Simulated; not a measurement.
# The self-interstitial Si_i (6-fold void) in SiC (F-43m) at charge +4, part 2 of 2

Aim: the structure, spin and electronic states of Si_i (6-fold void) in SiC (F-43m) with charge +4. The model is a cell of 54 host atoms with 1 Si put in.

Plane-wave PAW DFT, r2SCAN; relaxation and single points of a defect supercell at fixed charge in a uniform background.

So far. Step 2 (Relaxation, r2SCAN): Among the atoms that came to bonding distance: Si1–Si55 2.38 Å (from 2.83); C2–Si55 1.83 Å (from 2.83); Si7–Si55 2.38 Å (from 2.83).

### 3. Levels and charges at this geometry

Level of this step: plane-wave PAW DFT, r2SCAN; single point of a charged defect supercell on the structure relaxed with r2SCAN.

This run also reports how far each state near the gap is spread.

Contents of qp4.point/input.yaml:

```yaml
crystal:
  checkpoint: "../qp4.relax.run"
  host: checkpoint
total_charge: 4
basis:
  ecutwfc: 500
  xc_grid: 2
hamiltonian:
  xc: r2scan
kpoints:
  mp_grid: { grid: [2, 2, 2], shift: [0.5, 0.5, 0.5] }
scf:
  occupations: { method: fixed }
  max_iter: 80
output:
  forces: true
  eigenvalues: true
  charged_corrections:
    epsilon: 7.01
    static_epsilon: 10.34
    defect_position: [0.208333, 0.208333, 0.708333]
  eigenstates: { localisation: true }
  populations: true
checkpoint:
  read: "../qp4.relax.run"
  write: "../qp4.point.run"
  compress: false
  write_wavefunctions: false
  write_every: 100000
```

Run with:

```console
$ dft run input.yaml --threads 4 --pin off --max-ram 7536MiB --backend cpu --events-out ev --progress --plain --runs-dir out
```

Numbers of over 12 decimals in the logs are rounded to 6 here.

What it wrote:

```text
[...]
crystal.checkpoint: the structure is that of <dir>, a `relax` run, at its step 9: its result, under r2scan at a charge of 4 e; 55 atoms read, 0 with a starting moment; crystal.structure_sha256 for this input is
[...]
Crystal: 55 atoms, lattice volume = 558.130 Å³
Basis set: ecut = 500 eV, 14163 PW (Γ), exchange–correlation on 144×144×144 points (8 copies of the dense FFT grid, shifted against one another)
Bands: 163, of which v1, the nominal top of the filled ones, is band 108 counted from 1 (107 counted from 0)
Symmetry: 1 space group operations
[...]
k-points: 4 of 8 (time reversal used)
[...]
SCF iter   1: F=—  HF=-24742.923808 eV  |F-HF|=—  |Δ(HF+E_count)|=         —  Δρ=4.94e-7  dr2=1.06e-9  dr2_τ=2.31e-11  ethr=1.56e-12  ⟨swp⟩=3.0  Hψ=1524  notcnv=0
[...]
SCF iter   2: F=-24742.923808 eV  HF=-24742.923808 eV  |F-HF|=3.31e-10  |Δ(HF+E_count)|=  5.24e-10  Δρ=3.06e-7  dr2=4.11e-10  dr2_τ=7.02e-12  ethr=1.00e-12  ⟨swp⟩=2.0  Hψ=1088  notcnv=0
SCF 1 converged in 2 iterations: F = -24742.923808 eV  dr2 = 4.11e-10
[...]
SCF converged after 2 iterations
Free energy (F): -24742.923808 eV
[...]
Internal energy: -24742.923808 eV  (E = F + TS)
E sigma→0 (E₀):  -24742.923808 eV
Fermi energy:    9.544901 eV
[...]
--- Forces (eV/Å), atoms counted from 1 ---
  atom   1  Si    -0.00744497    -0.00466923    -0.00499151
  atom   2  C     -0.00712608    -0.00673114     0.00550421
  [... 3 atoms left out ...]
  atom   6  C      0.00050985     0.00385594     0.00437296
  [... 4 atoms left out ...]
  atom  11  Si     0.00345870    -0.00183636    -0.00568113
  atom  12  C     -0.00699561    -0.00097356    -0.00230749
  [... 10 atoms left out ...]
  atom  23  Si     0.00196450     0.00854328    -0.00241739
  atom  24  C      0.00311145    -0.00508294    -0.00300373
  [... 2 atoms left out ...]
  atom  27  Si    -0.00648703    -0.00805722     0.00811772
  atom  28  C      0.00090009     0.00082310    -0.00132404
  atom  29  Si     0.00268679     0.00289609    -0.00115379
  [... 25 atoms left out ...]
  atom  55  Si     0.00768237     0.01217728    -0.00587941
  max |Σ_I F_I| component: 9.62e-3 eV/Å
--- Charged-cell corrections in eV (Makov–Payne, q = +4.000 e, ε = 7.010 of the electrons, 10.340 with the ions) ---
[...]
E_corr1          = +5.764809  (monopole, q²α_M/2εL)
  F Makov-Payne    = n/a  (the rows are of the electrons' constant alone; dft place-levels tells what screens the charge)
[...]
--- Band table (eV) ---
[...]
[... further k-points left out ...]
--- Löwdin populations: 55 sites ---
  site symbol       q [e]
     0     Si      2.8103
     1      C      4.9476
  [... 3 atoms left out ...]
     5      C      4.9473
  [... 4 atoms left out ...]
    10     Si      2.8103
    11      C      4.9473
  [... 10 atoms left out ...]
    22     Si      2.8103
    23      C      4.9473
  [... 2 atoms left out ...]
    26     Si      2.8233
    27      C      4.9968
    28     Si      2.8116
  [... 25 atoms left out ...]
    54     Si      2.6993
  spilling = 0.010959 (of n_electrons = 216.000000)
```

Wall time 20 s (4 threads of Arm Neoverse V2, shared host); peak memory 2.4 GiB.

States next to the filling edge at the first k-point, on the run's own zero (eigenstates.tsv). The participation number counts the atoms that a state is spread over, of 55; bands count from 0.

| spin | band | energy (eV) | occupation | participation | largest share on | share |
| --- | --- | --- | --- | --- | --- | --- |
| both | 102 | 8.843 | 2.00 | 35.3 | C18 | 0.04 |
| both | 103 | 8.942 | 2.00 | 27.0 | C52 | 0.10 |
| both | 104 | 8.998 | 2.00 | 36.7 | C52 | 0.07 |
| both | 105 | 8.999 | 2.00 | 36.7 | C52 | 0.07 |
| both | 106 | 9.545 | 2.00 | 30.8 | C34 | 0.07 |
| both | 107 | 9.545 | 2.00 | 30.9 | C50 | 0.08 |
| both | 108 | 12.094 | 0.00 | 31.0 | Si55 | 0.08 |
| both | 109 | 12.217 | 0.00 | 42.9 | Si55 | 0.05 |
| both | 110 | 12.217 | 0.00 | 42.9 | Si55 | 0.05 |
| both | 111 | 12.742 | 0.00 | 35.1 | Si55 | 0.08 |
| both | 112 | 13.037 | 0.00 | 42.9 | Si3 | 0.05 |

Under r2SCAN at the first k-point of a 2×2×2 shifted mesh, the highest filled state is spread over 31 of 55 atoms, and the lowest empty one, 2.55 eV above it, is spread over 31 of 55 atoms.

Löwdin populations of the atoms near the centre, and their excess over far atoms of the same element, which can also hold differences between inequivalent host sites (the log counts sites from 0):

| atom | distance from the centre (Å) | electrons | excess |
| --- | --- | --- | --- |
| Si55 | 0.92 | 2.699 | -0.136 |
| C24 | 1.75 | 4.947 | -0.043 |
| C12 | 1.75 | 4.947 | -0.043 |
| C6 | 1.76 | 4.947 | -0.043 |
| Si29 | 1.99 | 2.812 | -0.024 |
| Si23 | 1.99 | 2.810 | -0.025 |
| Si11 | 1.99 | 2.810 | -0.025 |
| C2 | 2.75 | 4.948 | -0.043 |

### 4. What came out

- charge: +4
- total moment: none, the run has no spin polarisation
- energy gained in the first finished relaxation of this state as set up: 15.24 eV, from the start as set up
- largest displacement from the places given at the start: 0.93 Å
- neighbours of Si55: C 1.83, C 1.83, C 1.83, C 1.83, Si 2.38, Si 2.38, Si 2.38, Si 2.38, Si 2.38, Si 2.38 Å
- highest filled state at the first k-point: spread over 31 of 55 atoms
- lowest empty state at the first k-point: 2.55 eV above it, spread over 31 of 55 atoms

At charge +4 the cell relaxes by 15.24 eV from its start (a figure that depends in part on that start) in its first finished relaxation; after the last one (r2SCAN) atoms stand up to 0.93 Å from the places given at the start; at the first k-point the highest filled state is spread over 31 of 55 atoms and the lowest empty one lies 2.55 eV above it. The energy fell by 15.238 eV from the randomly displaced start; against the sites as typed, Si55 ends farthest off, by 0.93 Å, once the mean shift is taken out. Si55 ends 0.92 Å from where it was put, so the defect's name tells the start alone. Keep in mind: r2SCAN makes the gap too small and tends to spread out bound carriers.

[Logs are printed without paths, hosts, clocks, repeated set-up lines and the standing remarks that a program may print on its own settings, such as how far it seeks lower states.]

[Hosts, paths, dates, database ids (printed as entryN), source tags and the programs' standing remarks are cut or masked in the printed files.]

[A defect's name tells the site on which it was built; relaxed atoms can leave that site.]

[For some hosts the program warned that the k-mesh of the response run may be too coarse for force constants and the static dielectric constant; such warnings are not shown here.]
